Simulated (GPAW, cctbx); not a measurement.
## RbRuF3: deformation density and structure factors from DFT

Aim: compute the bonding part of the density of RbRuF3, find which reflections carry it, and see how it biases an ordinary refinement.

The start was made by putting kin elements into a known structure type; the compound need not exist, or be stable, in this form. All numbers below are calculated.

## Step 1: Find the equilibrium geometry

The density hangs on the geometry, so cell and atoms are relaxed first, with the symmetry held. The cutoff is set higher than for the density because stress converges slowly with plane waves.

Settings: GPAW 26.7.0, PBE, 900 eV, 4×4×4 k-points, Fermi–Dirac width 0.05 eV, BFGS to 0.03 eV/Å.

```text
cell
1.0
     4.206000000    0.000000000    0.000000000
     0.000000000    4.206000000    0.000000000
     0.000000000    0.000000000    4.206000000
Ru Rb F
1 1 3
Direct
0.500000000 0.500000000 0.500000000
0.000000000 0.000000000 0.000000000
0.500000000 0.000000000 0.500000000
0.000000000 0.500000000 0.500000000
0.500000000 0.500000000 0.000000000
```

```console
$ OMP_NUM_THREADS=1 mpirun -n 4 gpaw python run.py > gpaw.log
```

```text
BFGS:    0      -24.244150        0.207639
BFGS:    1      -24.247151        0.192969
BFGS:    2      -24.273314        0.006554
cell  4.2415 4.2415 4.2415  90.00 90.00 90.00
volume 76.304 A^3, largest force 0.000 eV/A, largest stress 0.07 GPa
```

After 2 steps the volume has changed by +2.6 % and the energy by -0.029 eV; the largest stress left is 0.07 GPa. It took 21 s on 4 cores of Intel(R) Xeon(R) Platinum 8488C (Sapphire Rapids) (shared host), peak memory 0.9 GiB.

Relaxed structure: Pm-3m (no. 221), a = 4.2415 Å, b = 4.2415 Å, c = 4.2415 Å, α = 90.00°, β = 90.00°, γ = 90.00°.

```
atom  mult.    x    y    z
 Ru1      1  1/2  1/2  1/2
 Rb1      1    0    0    0
  F1      3  1/2    0  1/2
```

## Step 2: Density and charge transfer

X-rays see the whole electron density, so the PAW density is rebuilt with its core regions. Subtracting spherical free atoms from the same code cancels the cores and leaves the deformation density Δρ, the part due to bonding.

Settings: PBE, 550 eV, 5×5×5 k-points, Fermi–Dirac width 0.05 eV; primitive cell of 5 atoms.

```console
$ OMP_NUM_THREADS=1 mpirun -n 4 gpaw python run.py > gpaw.log
```

```text
|iter:   1|       0s |  -25.681103 | -0.31 |       |
|iter:   2|       0s |  -25.170588 | -1.91 | -1.20 |
|iter:   3|       0s |  -23.954504 | -0.77 | -1.25 |
...
|iter:   7|       2s |  -23.932040c| -5.92 | -3.30 |
|iter:   8|       2s |  -23.932055c| -6.68 | -3.83 |
|iter:   9|       2s |  -23.932057c| -7.51c| -4.92c|
```

```text
grid (48, 48, 48)  electrons 108.000  moved by bonding 1.446 e
deformation density beyond 0.5 A of the nuclei: max 0.864, min -1.559 e/A^3
atom        x       y       z   Voronoi charge  moment
Ru1    0.5000  0.5000  0.5000      0.222       0.00
Rb2    0.0000  0.0000  0.0000      0.199       0.00
F 3    0.5000  0.0000  0.5000     -0.140       0.00
F 4    0.0000  0.5000  0.5000     -0.140       0.00
F 5    0.5000  0.5000  0.0000     -0.140       0.00
mean inner potential of superposed free atoms 16.493 V
total magnetic moment 0.000 muB
```

Deformation density in a plane through the shortest contact of the Ru atom at the origin, in 0.01 e/Å³ (clipped at ±99); x from -1.6 to 3.7 Å, y from 2.4 down to -2.4 Å:

```text
 -2  -1   3  13   .   .  13   3  -1  -2  -2  -2  -2  -1   3  13
 -2  -1   4  16   .   .  16   4  -1  -2  -2  -2  -2  -1   4  15
 -2  -1   1   6   4   4   6   1  -1  -2  -2  -2  -2  -1   2   6
 -1  -2  -1  -1  -3  -3  -1  -1  -2  -1  -1  -1  -1  -2  -1  -1
  2  -1  -1  -3 -46 -47  -3  -1  -1   2   4   4   2  -1  -1  -4
  9   0 -13  10   .   .  11 -13   0   9   .   .   8   0 -13  12
 -2  -1 -44 -99   .   . -99 -45  -1   0   .   .   1  -1 -47 -99
  9   0 -13  10   .   .  11 -13   0   9   .   .   8   0 -13  12
  2  -1  -1  -3 -46 -47  -3  -1  -1   2   4   4   2  -1  -1  -4
 -1  -2  -1  -1  -3  -3  -1  -1  -2  -1  -1  -1  -1  -2  -1  -1
 -2  -1   1   6   4   4   6   1  -1  -2  -2  -2  -2  -1   2   6
 -2  -1   4  16   .   .  16   4  -1  -2  -2  -2  -2  -1   4  15
 -2  -1   3  13   .   .  13   3  -1  -2  -2  -2  -2  -1   3  13
```

Atoms in or within 0.15 Å of the plane: Ru (0.0, 0.0), F (2.1, 0.0), F (0.0, 2.1), F (0.0, -2.1) Å. Dots mark points within about 0.45 Å of a nucleus; large values next to them are atomic features.

F gains most (-0.14 e) and Ru loses most (+0.22 e); F is the most electronegative element, but the order of the others doesn't follow electronegativity. Such charges fall far short of formal ones, since overlapping free atoms already put density on their neighbours. Along the shortest contact from the Ru atom at the map's origin, Ru–F at 2.12 Å, Δρ is -0.17 e/Å³ at the midpoint and highest, +0.09, 1.48 Å from Ru (points within 0.5 Å of a nucleus left out): density leaves the middle of this contact. At the midpoints of other shortest contacts it is -0.01 (Rb–F, 3.00 Å) and -0.02 (F–F, 3.00 Å) e/Å³. Point values carry grid noise of about 0.01 e/Å³. The run needed 9 iterations, 8.4 s.

## Step 3: Structure factors

The Fourier components of Δρ, added to those of the free atoms, give the static X-ray structure factors; the Mott–Bethe relation turns them into the Fourier components V of the potential that fast electrons feel.

```text
static structure factors of the conventional cell: F in electrons, V (Mott-Bethe) in volts
   h  k  l      d  |F| table  |F| free   |F| DFT   change   |V| free  |V| DFT  change %
   0  1  0  4.2415    14.722    14.646    14.751    0.106     1.463    1.349     -7.8
   0  1  1  2.9992    60.623    60.618    60.333   -0.285     6.150    6.304      2.5
   1  1  1  2.4488    14.232    14.152    14.751    0.598     2.106    1.891    -10.2
   0  2  0  2.1208    79.141    78.992    79.284    0.292     7.837    7.758     -1.0
   0  2  1  1.8969    10.697    10.635    10.711    0.076     1.159    1.143     -1.4
   1  2  1  1.7316    50.762    50.791    50.810    0.019     3.820    3.817     -0.1
   0  2  2  1.4996    66.065    66.034    66.196    0.162     5.669    5.647     -0.4
   1  2  2  1.4138     8.506     8.527     8.730    0.204     0.897    0.873     -2.7
   0  3  0  1.4138     8.506     8.527     8.158   -0.368     0.897    0.942      4.9
   0  3  1  1.3413    45.414    45.446    45.214   -0.232     2.870    2.895      0.9
   1  3  1  1.2789     7.692     7.635     7.696    0.061     1.215    1.209     -0.5
   2  2  2  1.2244    58.166    58.202    58.436    0.234     4.485    4.463     -0.5
   0  3  2  1.1764     7.142     7.212     7.210   -0.002     0.731    0.731      0.0
   1  3  2  1.1336    41.857    41.875    41.985    0.110     2.325    2.317     -0.4
```

The largest X-ray change is +0.60 e on 111, 4.2 % of |F|. For electrons V goes as (Z − F)/g², so a change of F counts against Z − F, which is small at low angle and wherever the atoms' terms cancel: |V| of 111 moves by -10.2 % (2.11 to 1.89 V) against +4.2 % in |F|. The last three rows still change by up to 0.23 e, so the effect has not died out in this range. The tabulated Hartree–Fock atoms differ from the free DFT atoms by up to 0.15 e, so the choice of reference atom matters too.

## Step 4: Which functional?

The same geometry is run with other functionals, to see whether the bonding signal is larger than the spread between approximations. Free atoms are LDA for LDA and PBE otherwise. Any other changed setting is in the row's label.

```csv
run,ΔF 111 (e),ΔF 030 (e),ΔF 020 (e),q(F) (e),moved (e),time
PBE,+0.598,-0.368,+0.292,-0.140,1.446,8.4 s
LDA,+0.541,-0.319,+0.232,-0.139,1.275,16 s
revPBE,+0.625,-0.375,+0.326,-0.137,1.504,12 s
```

At the base's settings ΔF(111) spans +0.541 to +0.625 e, a spread of 14 % of the PBE value; over the three listed reflections the spread is at most 32 %, so the sign holds and the size hangs on the functional. Times are from shared hosts.

## Step 5: What a spherical-atom refinement makes of it

Routine crystallography fits spherical atoms. To see the bias, intensities are simulated from tabulated atoms plus the DFT change ΔF, so that bonding alone can misfit (3430 reflections of the full sphere, merged to the counts below, to 0.45 Å, 1 % proportional noise plus counting noise, assumed isotropic U as listed, Δρ smeared by the mean U) and refined with cctbx over different ranges.

| range | data | R1 | GooF | U Ru1 (true 0.0084) | U Rb1 (true 0.0089) | U F1 (true 0.0138) | largest shift (Å) | Δρ max, min (e/Å³) |
| --- | --- | --- | --- | --- | --- | --- | --- | --- |
| all data | 120 | 0.0062 | 2.47 | 0.0084 | 0.0089 | 0.0136 | 0.0000 | 0.55, -0.85 |
| low resolution, d > 0.84 | 26 | 0.0072 | 3.67 | 0.0084 | 0.0089 | 0.0139 | 0.0000 | 0.16, -0.33 |
| high order, d < 0.75 | 87 | 0.0046 | 1.76 | 0.0084 | 0.0089 | 0.0136 | 0.0000 | 0.41, -0.54 |
| occupancies free, d > 0.7 | 41 | 0.0064 | 3.53 | 0.0083 | 0.0088 | 0.0144 | 0.0000 | 0.34, -0.48 |

With all data GooF is 2.47, so the misfit of spherical atoms stands above the noise; the top residual peak lies 0.57 Å from Ru and 1.85 Å from F. No U is off by more than 3 s.u. at low resolution. Symmetry fixes every coordinate, so the shifts are zero by construction. With Ru1 held at 1 and the scale free, the other occupancies refine to Rb1 0.999(0.003) and F1 1.020(0.011), within three s.u. of full.

## Step 6: Answer

Bonding moves 1.45 e in the primitive cell of RbRuF3 and changes the structure factors of the conventional cell in the table above by at most 0.60 e (111, 4.2 %), and among reflections above 2 % of the strongest by up to 4.3 % (030). The shortest bond, Ru–F, has Δρ = -0.17 e/Å³ at its midpoint, a depletion. At the base's settings ΔF(111) spans +0.541 to +0.625 e, a spread of 14 % of the PBE value; over the three listed reflections the spread is at most 32 %, so the sign holds and the size hangs on the functional. With all data GooF is 2.47, so the misfit of spherical atoms stands above the noise. Limits: static density, frozen cores, no spin–orbit coupling.

[Outputs are excerpts: Python notices, other lines and further rows are left out; steps that failed or that the build refused (PBEsol, TPSS) are not shown.]

[Logs are printed without paths, hosts, clocks, repeated set-up lines and the standing remarks that a program may print on its own settings, such as how far it seeks lower states.]
